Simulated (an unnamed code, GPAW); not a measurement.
**CO in line between two Ti chains: relaxation, then transmission at several levels**

How well does CO in line between two Ti chains conduct once its atoms have relaxed, and how much do cheaper levels lose?

Method: unnamed-code plane waves; relaxation of the junction with the lead ends held; PAW set soft_1, in the first sound run; inputs show where later runs differ, in GPAW 26.7.0 and the unnamed code.

Report form: the programs' logs are mostly left out.

## Step 1: The structure

The cell holds 18 atoms: 16 Ti, 1 C and 1 O. Its edges and angles: a = 9.000 Å, b = 9.000 Å, c = 38.948 Å, α = 90.0°, β = 90.0°, γ = 90.0°. Regions: left lead, 8 atoms (8 Ti); channel, 2 atoms (1 C and 1 O); right lead, 8 atoms (8 Ti). Vacuum lies along a and b. The structure is stacked along c, and the current runs across the ab planes.

## Step 2: Relaxation

Transmission follows bond lengths closely, so the atoms between the held lead ends are relaxed first, from a slightly shaken start that lets symmetry break.

The input, input.yaml:

```yaml
crystal:
  lattice:
    - [9.0, 0.0, 0.0]
    - [0.0, 9.0, 0.0]
    - [0.0, 0.0, 38.9481]
  atoms:
    - { symbol: Ti, position: [0.5, 0.5, 0.0295264724] }
    - { symbol: Ti, position: [0.5, 0.5, 0.0885794172] }
    - { symbol: Ti, position: [0.5, 0.5, 0.147632362] }
    - { symbol: Ti, position: [0.5, 0.5, 0.2066853069] }
    - { symbol: Ti, position: [0.5, 0.5, 0.2657382517] }
    - { symbol: Ti, position: [0.5, 0.5, 0.3247911965] }
    - { symbol: Ti, position: [0.4985588666, 0.4962330108, 0.3843631733] }
    - { symbol: Ti, position: [0.4963072847, 0.5067130519, 0.4436088888] }
    - { symbol: C, position: [0.4988024569, 0.5019017191, 0.4877631431] }
    - { symbol: O, position: [0.5094465647, 0.4969224511, 0.5171254108] }
    - { symbol: Ti, position: [0.5017258021, 0.4990681632, 0.5579441859] }
    - { symbol: Ti, position: [0.5016892477, 0.5035874695, 0.6157507819] }
    - { symbol: Ti, position: [0.5, 0.5, 0.6752088035] }
    - { symbol: Ti, position: [0.5, 0.5, 0.7342617483] }
    - { symbol: Ti, position: [0.5, 0.5, 0.7933146931] }
    - { symbol: Ti, position: [0.5, 0.5, 0.852367638] }
    - { symbol: Ti, position: [0.5, 0.5, 0.9114205828] }
    - { symbol: Ti, position: [0.5, 0.5, 0.9704735276] }
kpoints:
  mp_grid: { grid: [1, 1, 2] }
hamiltonian:
  xc: pbe
  pseudopotentials: { kind: paw, paw: { folder: soft_1 } }
scf:
  occupations: { method: fermi_dirac, width: 0.1 }
relax:
  f_tol: 0.03
  max_steps: 80
  constraints: [{ sites: [0, 1, 2, 3, 4, 5, 12, 13, 14, 15, 16, 17] }]
```

The run is started by

```console
> dft run input.yaml --threads 4 --pin off --max-ram 8192MiB --backend cpu --events-out ev --progress --plain --runs-dir out
```

Wall time 3.9 min (4 threads of Intel Xeon Platinum 8375C at 2.90GHz (Ice Lake), shared host); peak memory 4.7 GiB; 15 min of CPU time.

This run has no spin polarisation, although Ti can carry a moment.

The steps of the relaxation:

| step | energy less that of the first step (eV) | largest force component (eV/Å) |
| --- | --- | --- |
| 1 | 0.0000 | 11.3977 |
| 2 | -1.6565 | 5.5823 |
| 3 | -2.3346 | 2.4603 |
| 4 | -2.8050 | 2.2414 |
| 5 | -3.0821 | 1.3268 |
| 6 | -3.3209 | 0.7748 |
| 7 | -3.4920 | 1.0852 |
| 8 | -3.6516 | 0.5982 |
| 9 | -3.8057 | 0.5605 |
| 10 | -3.9012 | 0.6005 |
| 11 | -3.9743 | 0.3019 |
| 12 | -3.9919 | 0.3800 |
| 13 | -3.9839 | 0.3774 |
| 14 | -4.0089 | 0.0818 |
| 15 | -4.0096 | 0.3191 |
| 16 | -4.0122 | 0.0335 |
| 17 | -4.0122 | 0.0466 |
| 18 | -4.0122 | 0.0333 |
| 19 | -4.0122 | 0.0480 |
| 20 | -4.0125 | 0.0168 |

Relaxation steps 13, 17, 19 were tried and not accepted.

The atoms that moved most (Å):

| atom | dx | dy | dz | length |
| --- | --- | --- | --- | --- |
| Ti8 | -0.246 | 0.019 | -1.366 | 1.389 |
| Ti7 | 0.131 | -1.176 | -0.517 | 1.291 |
| C9 | -0.074 | -0.281 | -1.114 | 1.151 |
| O10 | -0.101 | -0.272 | -1.044 | 1.083 |
| Ti12 | -0.034 | -0.152 | -0.894 | 0.907 |
| Ti11 | -0.049 | -0.187 | -0.510 | 0.545 |

Numbers from this step:

* free energy: -40756.2644 eV
* smearing term TS: 1.875 eV
* symmetry operations: 1

The relaxation lowered the energy of the cell by 4.01 eV.

## Step 3: Plane waves, PBE

Plane waves give the reference curve, free of the bias of atom-centred orbitals.

This step: unnamed-code plane waves; Landauer transmission by layers, zero bias; PAW set soft_1 (unnamed code).

The input, input.yaml:

```yaml
crystal:
  lattice:
    - [9.0, 0.0, 0.0]
    - [0.0, 9.0, 0.0]
    - [0.0, 0.0, 38.9481]
  atoms:
    - { symbol: Ti, position: [0.5, 0.5, 0.0295264724] }
    - { symbol: Ti, position: [0.5, 0.5, 0.0885794172] }
    - { symbol: Ti, position: [0.5, 0.5, 0.147632362] }
    - { symbol: Ti, position: [0.5, 0.5, 0.2066853069] }
    - { symbol: Ti, position: [0.5, 0.5, 0.2657382517] }
    - { symbol: Ti, position: [0.5, 0.5, 0.3247911965] }
    - { symbol: Ti, position: [0.5131209461, 0.3655784482, 0.371094359] }
    - { symbol: Ti, position: [0.468941197, 0.5088326214, 0.4085254202] }
    - { symbol: C, position: [0.4905927949, 0.4707049094, 0.4591580051] }
    - { symbol: O, position: [0.4982464184, 0.4666693314, 0.490325611] }
    - { symbol: Ti, position: [0.4962545277, 0.4783380621, 0.5448522476] }
    - { symbol: Ti, position: [0.4978601799, 0.4866611355, 0.5928074869] }
    - { symbol: Ti, position: [0.5, 0.5, 0.6752088035] }
    - { symbol: Ti, position: [0.5, 0.5, 0.7342617483] }
    - { symbol: Ti, position: [0.5, 0.5, 0.7933146931] }
    - { symbol: Ti, position: [0.5, 0.5, 0.852367638] }
    - { symbol: Ti, position: [0.5, 0.5, 0.9114205828] }
    - { symbol: Ti, position: [0.5, 0.5, 0.9704735276] }
kpoints:
  mp_grid: { grid: [1, 1, 2] }
hamiltonian:
  xc: pbe
  pseudopotentials: { kind: paw, paw: { folder: soft_1 } }
scf:
  occupations: { method: fermi_dirac, width: 0.1 }
output:
  transmission:
    leads: [[0, 1]]
    e_range: [-2, 2]
    de: 0.025
    kmesh: [1, 1]
    reduced_basis: true
  write_potential: true
  write_density: true
  volumetric_format: npy
```

Wall time 2.3 min (4 threads); peak memory 4.8 GiB.

This step gave:

- free energy: -40756.2648 eV
- lead level: 0 eV from the Fermi level
- transmission at the Fermi level (one spin): 0.04624
- open channels of the lead at the Fermi level (one spin): 6
- step of the potential along the lead: 20.9 meV
- offset of the lead: 0 Å
- filling of the lead less its bulk value, in size: 26.2 meV
- conductance: 0.05799 G₀

One spin. Table of transmission, zone mean by energy, zero at the Fermi level:

| energy (eV) | transmission, zone mean |
| --- | --- |
| -2.000 | 4.5e-4 |
| -1.900 | 6.7e-4 |
| -1.800 | 9.5e-4 |
| -1.700 | 0.00133 |
| -1.600 | 0.00187 |
| -1.500 | 0.00296 |
| -1.400 | 0.0161 |
| -1.375 | 0.293 |
| -1.300 | 2.7e-4 |
| -1.200 | 0.0197 |
| -1.100 | 1.27 |
| -1.000 | 0.104 |
| -0.900 | 0.0950 |
| -0.800 | 0.104 |
| -0.700 | 0.187 |
| -0.600 | 0.0558 |
| -0.500 | 0.0497 |
| -0.400 | 0.0452 |
| -0.300 | 0.0427 |
| -0.200 | 0.0429 |
| -0.100 | 0.0462 |
| 0.000 | 0.0462 |
| 0.100 | 0.0958 |
| 0.150 | 0.174 |
| 0.200 | 0.0837 |
| 0.300 | 0.0394 |
| 0.400 | 0.0238 |
| 0.500 | 0.0181 |
| 0.600 | 0.0165 |
| 0.700 | 0.0161 |
| 0.800 | 0.0164 |
| 0.900 | 0.0180 |
| 1.000 | 0.0157 |
| 1.100 | 0.00738 |
| 1.200 | 0.00440 |
| 1.300 | 0.00312 |
| 1.400 | 0.0109 |
| 1.500 | 0.0643 |
| 1.600 | 0.250 |
| 1.700 | 0.434 |
| 1.800 | 0.546 |
| 1.850 | 0.568 |
| 1.900 | 0.551 |
| 2.000 | 0.458 |

One spin. Open channels, zone mean against energy, zero at the Fermi level:

| energy (eV) | open channels, zone mean |
| --- | --- |
| -2.000 | 1 |
| -1.900 | 1 |
| -1.800 | 1 |
| -1.700 | 1 |
| -1.600 | 1 |
| -1.500 | 1 |
| -1.400 | 1 |
| -1.300 | 1 |
| -1.200 | 3 |
| -1.100 | 3 |
| -1.000 | 3 |
| -0.900 | 4 |
| -0.800 | 4 |
| -0.700 | 4 |
| -0.600 | 4 |
| -0.500 | 4 |
| -0.400 | 4 |
| -0.300 | 4 |
| -0.200 | 4 |
| -0.100 | 4 |
| 0.000 | 6 |
| 0.100 | 6 |
| 0.200 | 6 |
| 0.300 | 6 |
| 0.400 | 6 |
| 0.500 | 6 |
| 0.600 | 6 |
| 0.700 | 6 |
| 0.800 | 6 |
| 0.900 | 6 |
| 1.000 | 6 |
| 1.100 | 4 |
| 1.200 | 4 |
| 1.300 | 4 |
| 1.400 | 4 |
| 1.500 | 4 |
| 1.600 | 4 |
| 1.700 | 2 |
| 1.800 | 2 |
| 1.900 | 2 |
| 2.000 | 2 |

Crystal 0, spin -, k parallel (0, 0); distinct values, listed up to 1.5 1/Å. Table of Im kz of the slowest decaying states by energy, zero at the Fermi level:

| energy (eV) | decay 1 (Å⁻¹) | decay 2 (Å⁻¹) | decay 3 (Å⁻¹) | decay 4 (Å⁻¹) |
| --- | --- | --- | --- | --- |
| -2.000 | 0.427 | 0.427 | 0.483 | 0.913 |
| -1.800 | 0.363 | 0.363 | 0.430 | 0.872 |
| -1.600 | 0.283 | 0.283 | 0.370 | 0.828 |
| -1.400 | 0.165 | 0.165 | 0.302 | 0.780 |
| -1.200 | 0.215 | 0.728 | 0.738 | 0.900 |
| -1.000 | 0.0545 | 0.670 | 0.680 | 0.868 |
| -0.800 | 0.604 | 0.614 | 0.834 | 0.834 |
| -0.600 | 0.526 | 0.538 | 0.798 | 0.798 |
| -0.400 | 0.431 | 0.444 | 0.759 | 0.760 |
| -0.200 | 0.301 | 0.317 | 0.719 | 0.719 |
| 0.000 | 0.674 | 0.674 | 0.901 | 1.05 |
| 0.200 | 0.624 | 0.625 | 0.871 | 1.02 |
| 0.400 | 0.568 | 0.568 | 0.839 | 0.992 |
| 0.600 | 0.499 | 0.499 | 0.807 | 0.963 |
| 0.800 | 0.403 | 0.403 | 0.772 | 0.932 |
| 1.000 | 0.0291 | 0.737 | 0.900 | 1.06 |
| 1.200 | 0.264 | 0.264 | 0.699 | 0.867 |
| 1.400 | 0.305 | 0.305 | 0.660 | 0.833 |
| 1.600 | 0.324 | 0.324 | 0.617 | 0.798 |
| 1.800 | 0.259 | 0.262 | 0.333 | 0.333 |
| 2.000 | 0.333 | 0.333 | 0.373 | 0.374 |

Crystal 0, spin -, k parallel (0, 0). Table of Re kz of states that move upwards by energy, zero at the Fermi level:

| energy (eV) | channel 1 (Å⁻¹) | channel 2 (Å⁻¹) | channel 3 (Å⁻¹) | channel 4 (Å⁻¹) | channel 5 (Å⁻¹) | channel 6 (Å⁻¹) |
| --- | --- | --- | --- | --- | --- | --- |
| -2.000 | 0.290 | - | - | - | - | - |
| -1.800 | 0.343 | - | - | - | - | - |
| -1.600 | 0.392 | - | - | - | - | - |
| -1.400 | 0.438 | - | - | - | - | - |
| -1.200 | -1.20 | -1.20 | 0.482 | - | - | - |
| -1.000 | -1.08 | -1.08 | 0.525 | - | - | - |
| -0.800 | -0.988 | -0.987 | 0.197 | 0.566 | - | - |
| -0.600 | -0.913 | -0.913 | 0.282 | 0.607 | - | - |
| -0.400 | -0.846 | -0.846 | 0.344 | 0.646 | - | - |
| -0.200 | -0.784 | -0.783 | 0.396 | 0.685 | - | - |
| 0.000 | -0.723 | -0.722 | 0.0375 | 0.102 | 0.441 | 0.723 |
| 0.200 | -0.661 | -0.661 | 0.331 | 0.343 | 0.482 | 0.761 |
| 0.400 | -0.597 | -0.597 | 0.476 | 0.483 | 0.519 | 0.798 |
| 0.600 | -0.526 | -0.526 | 0.553 | 0.594 | 0.600 | 0.835 |
| 0.800 | -0.435 | -0.434 | 0.586 | 0.703 | 0.708 | 0.871 |
| 1.000 | -0.141 | 0.0990 | 0.617 | 0.810 | 0.813 | 0.907 |
| 1.200 | 0.647 | 0.921 | 0.925 | 0.942 | - | - |
| 1.400 | 0.677 | 0.978 | 1.05 | 1.05 | - | - |
| 1.600 | 0.706 | 1.01 | 1.26 | 1.27 | - | - |
| 1.800 | 0.734 | 1.05 | - | - | - | - |
| 2.000 | 0.762 | 1.09 | - | - | - | - |

The electrostatic potential energy of an electron (with the applied field's), less the Fermi level, planar mean oscillates, so the rows of the table below give means over windows of 2.31 Å about each position, cut where the curve ends. Its first 14 maxima inside the range that stand out by 2 % of the span (Å: eV): 2.3: 3.07, 4.6: 3.07, 6.9: 3.06, 9.2: 3.07, 11.5: 3.06, 13.6: 2.41, 15.1: 1.66, 17.2: 3.12, 18.5: 2.88, 19.8: 3.04, 22.2: 2.77, 24.7: 3.30, 27.4: 3.16, 29.7: 3.05. Its first 14 minima: 1.2: 1.64, 3.5: 1.63, 5.8: 1.64, 8.1: 1.63, 10.4: 1.63, 12.7: 1.60, 14.6: 1.50, 15.9: 1.38, 17.9: 2.37, 19.0: 2.55, 21.2: 1.56, 23.1: 1.64, 26.3: 1.53, 28.6: 1.70.

The electrostatic potential energy of an electron (with the applied field's), less the Fermi level, planar mean by z; means over each step:

| z (Å) | electrostatic potential energy of an electron (with the applied field's), less the Fermi level, planar mean (eV) |
| --- | --- |
| 1.16 | 2.35 |
| 3.46 | 2.34 |
| 5.77 | 2.35 |
| 8.08 | 2.34 |
| 10.39 | 2.34 |
| 12.70 | 2.16 |
| 15.01 | 1.59 |
| 17.32 | 2.60 |
| 19.63 | 2.68 |
| 21.94 | 2.07 |
| 24.25 | 2.75 |
| 26.56 | 2.30 |
| 28.87 | 2.38 |
| 31.18 | 2.34 |
| 33.49 | 2.36 |
| 35.80 | 2.34 |
| 38.11 | 2.18 |

The valence density, planar mean oscillates, so the rows of the table below give means over windows of 2.31 Å about each position, cut where the curve ends. Its first 14 maxima inside the range that stand out by 2 % of the span (Å: e/Å³): 1.2: 0.135, 3.5: 0.135, 5.8: 0.135, 8.1: 0.135, 10.4: 0.134, 12.7: 0.139, 14.4: 0.147, 15.9: 0.141, 17.6: 0.0397, 19.0: 0.0837, 21.2: 0.136, 23.1: 0.135, 26.3: 0.134, 28.6: 0.135. Its first 14 minima: 2.3: 0.0206, 4.6: 0.0206, 6.9: 0.0205, 9.2: 0.0207, 11.5: 0.0205, 13.6: 0.0320, 15.1: 0.0529, 16.9: 0.0201, 18.2: 0.0351, 20.2: 0.0101, 22.2: 0.0353, 24.7: 0.00927, 27.4: 0.0218, 29.7: 0.0203.

Table of valence density, planar mean by z; means over each step:

| z (Å) | valence density, planar mean (e/Å³) |
| --- | --- |
| 1.16 | 0.0642 |
| 3.46 | 0.0642 |
| 5.77 | 0.0643 |
| 8.08 | 0.0642 |
| 10.39 | 0.0642 |
| 12.70 | 0.0689 |
| 15.01 | 0.105 |
| 17.32 | 0.0389 |
| 19.63 | 0.0432 |
| 21.94 | 0.0869 |
| 24.25 | 0.0345 |
| 26.56 | 0.0632 |
| 28.87 | 0.0643 |
| 31.18 | 0.0642 |
| 33.49 | 0.0643 |
| 35.80 | 0.0642 |
| 38.11 | 0.0749 |

The largest of the program's own error estimates on the conductance is 74 %. T at the Fermi level is 0.0462 of 6 open channels a spin.

## Step 4: Double-zeta polarised basis

The script solves lead and junction separately, takes H and S in the orbital basis, and joins semi-infinite leads through their self-energies; the dzp basis is the working standard.

This step: GPAW LCAO, PAW setups; Landauer transmission from Green's functions with principal layers (ASE), zero bias (GPAW 26.7.0).

The input, run.py:

```python
import json
import numpy as np
from ase import Atoms
from ase.transport.calculators import TransportCalculator
from gpaw import GPAW, FermiDirac
from gpaw.lcao.tools import get_lcao_hamiltonian
from scipy.linalg import eigh

# The junction with lead layers at both ends, along the third cell vector
device = Atoms(
    ['Ti', 'Ti', 'Ti', 'Ti', 'Ti', 'Ti', 'Ti', 'Ti', 'C', 'O', 'Ti', 'Ti', 'Ti', 'Ti', 'Ti', 'Ti', 'Ti', 'Ti'],
    positions=[
        [4.50000, 4.50000, 1.15000],
        [4.50000, 4.50000, 3.45000],
        [4.50000, 4.50000, 5.75000],
        [4.50000, 4.50000, 8.05000],
        [4.50000, 4.50000, 10.35000],
        [4.50000, 4.50000, 12.65000],
        [4.61809, 3.29021, 14.45342],
        [4.22047, 4.57949, 15.91129],
        [4.41534, 4.23634, 17.88333],
        [4.48422, 4.20002, 19.09725],
        [4.46629, 4.30504, 21.22096],
        [4.48074, 4.37995, 23.08873],
        [4.50000, 4.50000, 26.29810],
        [4.50000, 4.50000, 28.59810],
        [4.50000, 4.50000, 30.89810],
        [4.50000, 4.50000, 33.19810],
        [4.50000, 4.50000, 35.49810],
        [4.50000, 4.50000, 37.79810]],
    cell=[[9.0, 0.0, 0.0], [0.0, 9.0, 0.0], [0.0, 0.0, 38.9481]],
    pbc=True)

# One principal layer of the lead: the first 5 atoms of the device
lead = Atoms(
    ['Ti', 'Ti', 'Ti', 'Ti', 'Ti'],
    positions=[
        [4.50000, 4.50000, 1.15000],
        [4.50000, 4.50000, 3.45000],
        [4.50000, 4.50000, 5.75000],
        [4.50000, 4.50000, 8.05000],
        [4.50000, 4.50000, 10.35000]],
    cell=[[9.0, 0.0, 0.0], [0.0, 9.0, 0.0], [0.0, 0.0, 11.5]],
    pbc=True)

settings = dict(mode='lcao', basis='dzp', xc='PBE', h=0.18,
                occupations=FermiDirac(0.1), maxiter=250,
                mixer=dict(beta=0.1, nmaxold=8, weight=100.0),
                convergence=dict(density=0.0001))
energies = np.arange(-2, 2 + 1e-9, 0.025)
eta = 0.0001
n1, n2 = 1, 1
# k and -k transmit alike, so half of the mesh across the current serves
mesh = [(i, j) for i in range(n1) for j in range(n2) if (i, j) <= (-i % n1, -j % n2)]
weights = np.array([1 if (i, j) == (-i % n1, -j % n2) else 2 for i, j in mesh]) / (n1 * n2)

# [... helper functions left out ...]
fermi_lead = ground_state(lead, (1, 1, 10), 'lead.txt')
fermi_device = ground_state(device, (1, 1, 2), 'device.txt')
# [... loop over the mesh left out, but for ...]
        # Shift the lead onto the potential of the device's first layer
        shift = ((H[:, 0, 0] - H0[:, 0, 0]) / S0[0, 0]).real.mean()
# [...]
kT = 8.617333e-5 * 300
bias = [0.1, 0.2, 0.5, 1.0, 1.5, 2.0]
# [... integrals and printing left out ...]
```

The run is started by

```console
> OMP_NUM_THREADS=1 OPENBLAS_NUM_THREADS=1 python run.py
```

This step gave:

```yaml
conductance: 0.05129 G₀
largest_coupling_past_the_next_principal_layer: 1.94e-7 eV
largest_misfit_of_the_first_principal_layer: 0.05892 eV
shift_that_aligns_the_lead: -0.008081 eV
basis_functions_of_the_junction: 490
basis_functions_of_a_principal_layer: 145
transmission_at_the_fermi_level_one_spin: 0.04919
```

One spin. The transmission, zone mean by energy, zero at the Fermi level:

| energy (eV) | transmission, zone mean |
| --- | --- |
| -2.000 | 8.8e-4 |
| -1.800 | 0.00178 |
| -1.600 | 0.00359 |
| -1.425 | 0.0786 |
| -1.400 | 0.0164 |
| -1.225 | 0.629 |
| -1.200 | 0.355 |
| -1.000 | 0.0359 |
| -0.800 | 0.0535 |
| -0.700 | 0.0922 |
| -0.600 | 0.0398 |
| -0.400 | 0.0366 |
| -0.200 | 0.0374 |
| 0.000 | 0.0492 |
| 0.150 | 0.240 |
| 0.200 | 0.0776 |
| 0.400 | 0.0200 |
| 0.600 | 0.0155 |
| 0.800 | 0.0170 |
| 1.000 | 0.00989 |
| 1.200 | 0.00431 |
| 1.400 | 0.0170 |
| 1.600 | 0.264 |
| 1.775 | 0.459 |
| 1.800 | 0.454 |
| 2.000 | 0.168 |

Not self-consistent under bias; the bias window is split evenly. Current through one cell, from the zero-bias transmission against bias:

| bias (V) | current through one cell, from the zero-bias transmission (μA) |
| --- | --- |
| 0.100 | 0.405 |
| 0.200 | 0.868 |
| 0.500 | 2.47 |
| 1.000 | 3.70 |
| 1.500 | 5.08 |
| 2.000 | 6.28 |

Transmission of the three most open eigenchannels against energy, zero at the Fermi level:

| energy (eV) | channel 1 | channel 2 | channel 3 |
| --- | --- | --- | --- |
| -2.000 | 8.8e-4 | 1.9e-9 | 0 |
| -1.900 | 0.00126 | 1.8e-9 | 0 |
| -1.800 | 0.00178 | 1.7e-9 | 0 |
| -1.700 | 0.00248 | 1.6e-9 | 0 |
| -1.600 | 0.00359 | 1.4e-9 | 0 |
| -1.500 | 0.00667 | 1.2e-9 | 0 |
| -1.400 | 0.0164 | 1.1e-9 | 0 |
| -1.300 | 0.00368 | 0.00239 | 3.6e-4 |
| -1.200 | 0.289 | 0.0653 | 8.3e-4 |
| -1.100 | 0.0166 | 0.00512 | 0.00130 |
| -1.000 | 0.0293 | 0.00412 | 0.00244 |
| -0.900 | 0.0348 | 0.00597 | 0.00279 |
| -0.800 | 0.0387 | 0.0120 | 0.00280 |
| -0.700 | 0.0551 | 0.0345 | 0.00259 |
| -0.600 | 0.0365 | 0.00229 | 0.00101 |
| -0.500 | 0.0345 | 0.00178 | 8.9e-4 |
| -0.400 | 0.0322 | 0.00302 | 0.00128 |
| -0.300 | 0.0300 | 0.00558 | 8.3e-4 |
| -0.200 | 0.0280 | 0.00885 | 4.4e-4 |
| -0.100 | 0.0274 | 0.0130 | 1.7e-4 |
| 0.000 | 0.0335 | 0.0155 | 1.1e-4 |
| 0.100 | 0.0591 | 0.0156 | 0.00145 |
| 0.200 | 0.0595 | 0.0152 | 0.00271 |
| 0.300 | 0.0214 | 0.00743 | 0.00306 |
| 0.400 | 0.0123 | 0.00404 | 0.00357 |
| 0.500 | 0.0102 | 0.00396 | 0.00208 |
| 0.600 | 0.0105 | 0.00346 | 0.00136 |
| 0.700 | 0.0117 | 0.00285 | 9.9e-4 |
| 0.800 | 0.0142 | 0.00206 | 6.2e-4 |
| 0.900 | 0.0123 | 0.00194 | 1.1e-5 |
| 1.000 | 0.00921 | 6.7e-4 | 9.1e-6 |
| 1.100 | 0.00744 | 2.7e-4 | 3.3e-6 |
| 1.200 | 0.00351 | 7.8e-4 | 1.7e-5 |
| 1.300 | 0.00219 | 8.5e-4 | 6.8e-6 |
| 1.400 | 0.0163 | 7.0e-4 | 3.4e-6 |
| 1.500 | 0.0654 | 6.7e-4 | 6.7e-7 |
| 1.600 | 0.263 | 6.6e-4 | 4.7e-10 |
| 1.700 | 0.418 | 7.3e-4 | 3.7e-10 |
| 1.800 | 0.453 | 7.9e-4 | 2.9e-10 |
| 1.900 | 0.366 | 6.8e-4 | 2.3e-10 |
| 2.000 | 0.163 | 0.00564 | 9.3e-11 |

At the Fermi level T is 0.0492 against 0.0462 in plane waves. Couplings past the next layer reach 1.9e-7 eV, small enough to drop; the matrix elements of the cell's first layer differ from the bulk lead's by up to 0.059 eV. That layer keeps its own values in the calculation, and only beyond it is the lead taken as perfect. The Fermi levels of lead and junction count from different zeros of potential, one for each periodic cell; with both set to zero, the small remaining shift is what aligns them. By hand: G = 0.05129 × 77.48 μS = 3.97 μS, a resistance of 252 kΩ; at 0.1 V a linear junction would pass 0.397 μA, and the integral over the bias window gives 0.405 μA.

[end of part 1 of 2]

[Logs are printed without paths, hosts, clocks, repeated set-up lines and the standing remarks that a program may print on its own settings, such as how far it seeks lower states.]

[Hosts, paths, dates, database ids (printed as entryN), source tags and the programs' standing remarks are cut or masked in the printed files.]
